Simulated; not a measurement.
# What other settings do to the phonons of SnSe2 (model cell, started as fluorite)

Wanted: the effect of changed and faulty phonon settings on SnSe2 (model cell, started as fluorite).

Program: an electronic-structure code. Level of theory: DFT PBEsol, scalar-relativistic, plane waves, PAW. Results are calculated unless marked as measured.

This is a report of a sequence of runs, with most program output left out.

The structure was built from a prototype and need not be the compound's stable phase.

**1. The structure**

Symmetry: Fm-3m, No. 225, cubic system. The conventional cell has a = 6.756 Å, b = 6.756 Å, c = 6.756 Å, α = 90.00°, β = 90.00°, γ = 90.00°. Nearest to Sn lie 8 Se at 2.93 Å. Se has 4 Sn at 2.93 Å nearest. Farther neighbours and most contacts between anions are not listed.

**2. Zone-centre response**

The cell comes from relaxations at this level that are not shown. The zone centre comes first: it holds the modes that light can see, as far as symmetry allows. No field response is asked, since the mesh shows no gap.

The input, input.yaml:

```yaml
crystal:
  lattice:
    - [0.0, 3.377823094, 3.377823094]
    - [3.377823094, 0.0, 3.377823094]
    - [3.377823094, 3.377823094, 0.0]
  atoms:
    - { symbol: Sn, position: [0.0, 0.0, 0.0] }
    - { symbol: Se, position: [0.25, 0.25, 0.25] }
    - { symbol: Se, position: [0.75, 0.75, 0.75] }
kpoints:
  mp_grid: { grid: [12, 12, 12] }
hamiltonian:
  xc: pbesol
scf:
  occupations: { method: methfessel_paxton, width: 0.2 }
output:
  eigenvalues: true
phonons:
  method: dfpt
```

Launch:

```sh
dft run input.yaml --threads 4 --pin off --max-ram 7168MiB --backend cpu --events-out ev --progress --plain --runs-dir out
```

Run time: 28 s. Hardware: 4 threads of Arm Neoverse V1, shared host; peak memory 1.4 GiB.

This step gave:

| Item | Value |
| --- | --- |
| volume per atom | 25.69 Å³ |
| gap on the k-mesh | 0 eV |
| sum-rule residual before enforcement | 1.08e-4 eV/Å² |
| point group | m-3m |
| highest optical mode at the zone centre (no LO-TO term) | 91.04 cm⁻¹ |
| lowest optical zone-centre mode | 90.41 cm⁻¹ |

Patterns of degenerate modes are one choice out of their space. The modes at Γ (shares of kinetic energy by element, %):

```tsv
mode	frequency (cm⁻¹)	symmetry	Sn %	Se %
1	0.0	acoustic	43	57
2	0.0	acoustic	43	57
3	0.0	acoustic	43	57
4	90.4	T1u	57	43
5	90.4	T1u	57	43
6	90.4	T1u	57	43
7	91.0	T2g	0	100
8	91.0	T2g	0	100
9	91.0	T2g	0	100
```

Displacements in mode 6 (90.4 cm⁻¹), the largest set to 1:
```
Sn1  0.00  1.00  0.00
Se2  0.00 -0.75  0.00
Se3  0.00 -0.75  0.00
```

Displacements in mode 8 (91.0 cm⁻¹), the largest set to 1:
```
Sn1  0.00  0.00  0.00
Se2  0.25  1.00 -0.56
Se3 -0.25 -1.00  0.56
```

Before it was imposed, the acoustic sum rule was missed by 1.1e-4 eV/Å². Small misses are needed for a sound result but don't prove that mesh and cutoff are converged. The lowest optical mode is real, 90.4 cm⁻¹.

**3. Response at finite wavevector**

Stability and thermal properties need the whole zone. Linear response on a 4×4×4 q mesh gives force constants as far as a supercell of that size would.

input.yaml: that of step 2 with these lines changed.

```diff
@@ -19 +19,8 @@
   method: dfpt
+  qmesh: [4, 4, 4]
+  temperatures: { t_max: 1000, t_step: 50 }
+  qpath:
+    path:
+      - [[0.0, 0.0, 0.0], [0.5, 0.0, 0.5], [0.625, 0.25, 0.625]]
+      - [[0.375, 0.375, 0.75], [0.0, 0.0, 0.0], [0.5, 0.5, 0.5], [0.5, 0.25, 0.75], [0.5, 0.0, 0.5]]
+    npoints: 10
```

The job ended after 27 min (4 threads; peak memory 5.5 GiB).

Numbers from this step:

```
sum-rule residual before enforcement                    : 1.05e-4 eV/Å²
lowest frequency on the path                            : -160.3 cm⁻¹
highest frequency on the path or at a solved wavevector : 105.4 cm⁻¹
lowest mode on the q mesh (acoustic modes at Γ apart)   : -160.3 cm⁻¹
```

Frequencies (cm⁻¹) solved at each irreducible wavevector; negative means imaginary. Frequencies by wavevector, by row:

```tsv
q in reciprocal lattice units	star	mode 1	mode 2	mode 3	mode 4	mode 5	mode 6	mode 7	mode 8	mode 9
0 0 0	1	0	0	0	90.4	90.4	90.4	91	91	91
0 0 0.25	8	-45.2	-45.2	-19.9	43.1	77.9	77.9	81.2	88.7	88.7
0 0 -0.5	4	-84.4	-56.5	-56.5	-42.8	62	62	87.5	87.5	89
0 0.25 0.25	6	-47.1	-31.9	-31.9	44.2	58.6	58.6	82.1	104	104
0 0.25 -0.5	24	-107.1	-70.2	-55.1	19.6	34.4	51.4	87.5	99.3	103.8
0 0.25 -0.25	12	-61.1	-39.6	-30	17.6	50.6	55.9	85.7	95.6	103.3
0 -0.5 -0.5	3	-160.3	-44.7	-44.7	-37.4	-37.4	74.2	79.2	96.8	96.8
0.25 -0.5 -0.25	6	-114.5	-68.4	-40.2	-20.4	-20.4	58.2	88.3	88.3	98.1
```

Symmetry leaves 8 wavevectors to solve. The lowest mode among them, the acoustic zeros apart, lies at q = (0, -0.5, -0.5) and is imaginary, 160.3i cm⁻¹, so the energy falls along it.

**4. Test: SCF threshold 1e-05 eV**

The change under test: SCF threshold 1e-05 eV. Left out, the threshold of a response run is 1e-10 eV or tighter, since second derivatives need a tighter ground state than energies do; the typed value is looser. Against the base run the input also has a 2×2×2 q mesh and a cap on SCF iterations.

input.yaml: that of step 3 with these lines changed.

```diff
@@ -15,2 +15,4 @@
   occupations: { method: methfessel_paxton, width: 0.2 }
+  max_iter: 80
+  convergence: { dr2_threshold: 1.0e-05 }
 output:
@@ -19,3 +21,3 @@
   method: dfpt
-  qmesh: [4, 4, 4]
+  qmesh: [2, 2, 2]
   temperatures: { t_max: 1000, t_step: 50 }
```

Elapsed: 2.6 min, on 4 threads; peak memory 2.5 GiB.

Numbers from this step:

* sum-rule residual before enforcement: 0.04577 eV/Å²
* lowest frequency on the path: -160.2 cm⁻¹
* highest frequency on the path or at a solved wavevector: 103.3 cm⁻¹
* lowest optical zone-centre mode: 90.42 cm⁻¹
* lowest mode on the q mesh (acoustic modes at Γ apart): -160.2 cm⁻¹

Frequencies (cm⁻¹) solved at each irreducible wavevector; negative means imaginary. Frequencies by wavevector, by row:

```tsv
q in reciprocal lattice units	star	mode 1	mode 2	mode 3	mode 4	mode 5	mode 6	mode 7	mode 8	mode 9
0 0 0	1	0	0	0	90.4	90.4	90.4	91	91	91
0 0 -0.5	4	-84.4	-56.5	-56.5	-42.8	62	62	87.5	87.5	89
0 -0.5 -0.5	3	-160.2	-44.7	-44.7	-37.4	-37.4	74.2	79.2	96.8	96.8
```

Patterns of degenerate modes are one choice out of their space. The modes at Γ (shares of kinetic energy by element, %):

```tsv
mode	frequency (cm⁻¹)	symmetry	Sn %	Se %
1	0.0	acoustic	43	57
2	0.0	acoustic	43	57
3	0.0	acoustic	43	57
4	90.4	T1u	57	43
5	90.4	T1u	57	43
6	90.4	T1u	57	43
7	91.0	T2g	0	100
8	91.0	T2g	0	100
9	91.0	T2g	0	100
```

With SCF threshold 1e-05 eV the modes at Γ move by less than 0.1 cm⁻¹.

**5. Test: a typed displacement of 0.03 Å**

The change under test: a typed displacement of 0.03 Å. A short step drowns in force noise and a long one picks up anharmonic terms. Against the base run the input also has finite displacements, to which this key belongs, in place of linear response, in a 2×2×2 supercell.

input.yaml: that of step 4 with these lines changed.

```diff
@@ -15,4 +15,2 @@
   occupations: { method: methfessel_paxton, width: 0.2 }
-  max_iter: 80
-  convergence: { dr2_threshold: 1.0e-05 }
 output:
@@ -20,4 +18,4 @@
 phonons:
-  method: dfpt
-  qmesh: [2, 2, 2]
+  method: fd
+  supercell: [2, 2, 2]
   temperatures: { t_max: 1000, t_step: 50 }
@@ -28 +26,2 @@
     npoints: 10
+  amplitude: 0.03
```

The job ended after 4.7 min (4 threads; peak memory 5.9 GiB).

The run was cut off at its time limit.

The program's message: “Warning: rende”

**6. Test: Fermi-Dirac smearing 0.25 eV**

The change under test: Fermi-Dirac smearing 0.25 eV. Smearing changes how the states near the Fermi level or the gap screen a displacement. Against the base run the input also has a 2×2×2 q mesh.

input.yaml: that of step 5 with these lines changed.

```diff
@@ -14,3 +14,3 @@
 scf:
-  occupations: { method: methfessel_paxton, width: 0.2 }
+  occupations: { method: fermi_dirac, width: 0.25 }
 output:
@@ -18,4 +18,4 @@
 phonons:
-  method: fd
-  supercell: [2, 2, 2]
+  method: dfpt
+  qmesh: [2, 2, 2]
   temperatures: { t_max: 1000, t_step: 50 }
@@ -26,2 +26 @@
     npoints: 10
-  amplitude: 0.03
```

It took 2.3 min on 4 threads; peak memory 2.6 GiB.

This step gave:

```
sum-rule residual before enforcement                    : 1.12e-4 eV/Å²
lowest frequency on the path                            : -117.9 cm⁻¹
highest frequency on the path or at a solved wavevector : 113.1 cm⁻¹
highest optical mode at the zone centre (no LO-TO term) : 105.5 cm⁻¹
lowest optical zone-centre mode                         : 92.62 cm⁻¹
lowest mode on the q mesh (acoustic modes at Γ apart)   : -117.9 cm⁻¹
```

Frequencies (cm⁻¹) solved at each irreducible wavevector; negative means imaginary. Frequencies by wavevector, by row:

```tsv
q in reciprocal lattice units	star	mode 1	mode 2	mode 3	mode 4	mode 5	mode 6	mode 7	mode 8	mode 9
0 0 0	1	0	0	0	92.6	92.6	92.6	105.5	105.5	105.5
0 0 -0.5	4	-34.8	-34.8	-28.7	14	81	81	90.8	90.8	93.3
0 -0.5 -0.5	3	-117.9	-19	-19	16.3	16.3	84.9	97.2	107.8	107.8
```

Patterns of degenerate modes are one choice out of their space. Modes at Γ, with each element's share of the kinetic energy:

```tsv
mode	frequency (cm⁻¹)	symmetry	Sn %	Se %
1	0.0	acoustic	43	57
2	0.0	acoustic	43	57
3	0.0	acoustic	43	57
4	92.6	T1u	57	43
5	92.6	T1u	57	43
6	92.6	T1u	57	43
7	105.5	T2g	0	100
8	105.5	T2g	0	100
9	105.5	T2g	0	100
```

Displacements in mode 4 (92.6 cm⁻¹), the largest set to 1:
```
Sn1  0.00 -0.42  1.00
Se2  0.00  0.32 -0.75
Se3  0.00  0.32 -0.75
```

Displacements in mode 7 (105.5 cm⁻¹), the largest set to 1:
```
Sn1  0.00  0.00  0.00
Se2  0.10 -0.07 -1.00
Se3 -0.10  0.07  1.00
```

With Fermi-Dirac smearing 0.25 eV the modes at Γ move by up to 14.4 cm⁻¹.

**7. Summary of results**

| Quantity | Value |
| --- | --- |
| highest optical mode at the zone centre (no LO-TO term), base | 91.0 cm⁻¹ |
| lowest optical zone-centre mode, base | 90.4 cm⁻¹ |
| highest optical mode at the zone centre (no LO-TO term), SCF threshold 1e-05 eV | 91.0 cm⁻¹ |
| lowest optical zone-centre mode, SCF threshold 1e-05 eV | 90.4 cm⁻¹ |
| highest optical mode at the zone centre (no LO-TO term), Fermi-Dirac smearing 0.25 eV | 105 cm⁻¹ |
| lowest optical zone-centre mode, Fermi-Dirac smearing 0.25 eV | 92.6 cm⁻¹ |

**Reading.** Of the tests that ran, the largest move (14.4 cm⁻¹) comes with Fermi-Dirac smearing 0.25 eV. With SCF threshold 1e-05 eV the modes at Γ move by less than 0.1 cm⁻¹. With a typed displacement of 0.03 Å the run was stopped at its time limit after 284 s, which says nothing on the setting. With Fermi-Dirac smearing 0.25 eV the modes at Γ move by up to 14.4 cm⁻¹. The base run itself has imaginary modes: it ran to its end, but the structure is not a minimum. With no gap, or one that is small against the smearing, the frequencies hang on the k mesh and the smearing, most of all near Kohn anomalies. Spin-orbit coupling is left out, which can matter for the heavy elements here. A phonon run warned that its eigensolver left some bands unconverged in a pass. The starting cell was built on a prototype and not taken from a measurement, so the phase need not exist. These are harmonic frequencies at zero temperature: anharmonic shifts, linewidths and thermal expansion are left out.

[Logs are printed without paths, hosts, clocks, repeated set-up lines and the standing remarks that a program may print on its own settings, such as how far it seeks lower states.]

[Hosts, paths, dates, database ids (printed as entryN), source tags and the programs' standing remarks are cut or masked in the printed files.]
